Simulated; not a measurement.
Computed results, one entry a study.

```xyz
12
Lattice="2.884 0.000 0.000 -1.442 2.498 0.000 0.000 0.000 32.158" Properties=species:S:1:pos:R:3 subject="Stack of Mo2NF2 MXene under Ti2N(OH)2 MXene, unshifted in a perpendicular field" method="plane-wave DFT, PBE-D3(BJ), built-in PAW (and 1 further level or step)" program="unnamed code" settings_of_one_run="cutoff 420 eV, 18×18×1 k-mesh, smearing width 0.05 eV, 2 layers, stack of Mo2NF2 MXene under Ti2N(OH)2 MXene, unshifted, PAW set soft 2" cost="9 runs, 12 min in all on 4 threads of Intel Xeon Platinum 8488C (Sapphire Rapids), shared host (the runs of this entry)" notes="The program’s warnings: xc potential rough in thin density. There is no gap over 0.03 eV, with or without the field. The first relaxation ran with spin and lost its moment, and the later runs have none; other magnetic states were not tried. Spin-orbit coupling is left out, which matters for the bands of elements this heavy. The MXene’s terminations sit over the metal atoms of its far layer; the site over carbon or nitrogen, which some compounds prefer, was not run." gap_without_field="none" work_function_upper_face="2.26 eV" step_between_the_vacuum_levels="-3.37 eV" equivalent_conductor_thickness_atoms_held="17.4 Å"
F     0.000    1.665    9.000
Mo    1.442    0.833   10.491
N     0.000    0.000   11.902
Mo    0.000    1.665   13.257
F     1.442    0.833   14.894
H     0.000    1.665   16.339
O     0.000    1.665   17.316
Ti    1.442    0.833   18.566
N     0.000    0.000   19.722
Ti    0.000    1.665   20.879
O     1.442    0.833   22.183
H     1.442    0.833   23.158
```

[Logs are printed without paths, hosts, clocks, repeated set-up lines and the standing remarks that a program may print on its own settings, such as how far it seeks lower states.]

[Hosts, paths, dates, database ids (printed as entryN), source tags and the programs' standing remarks are cut or masked in the printed files.]

[Maps of the electrostatic potential energy from the program leave out the sawtooth potential of an applied field or a dipole correction, so their vacuum need not be flat; planar profiles and work functions include it.]
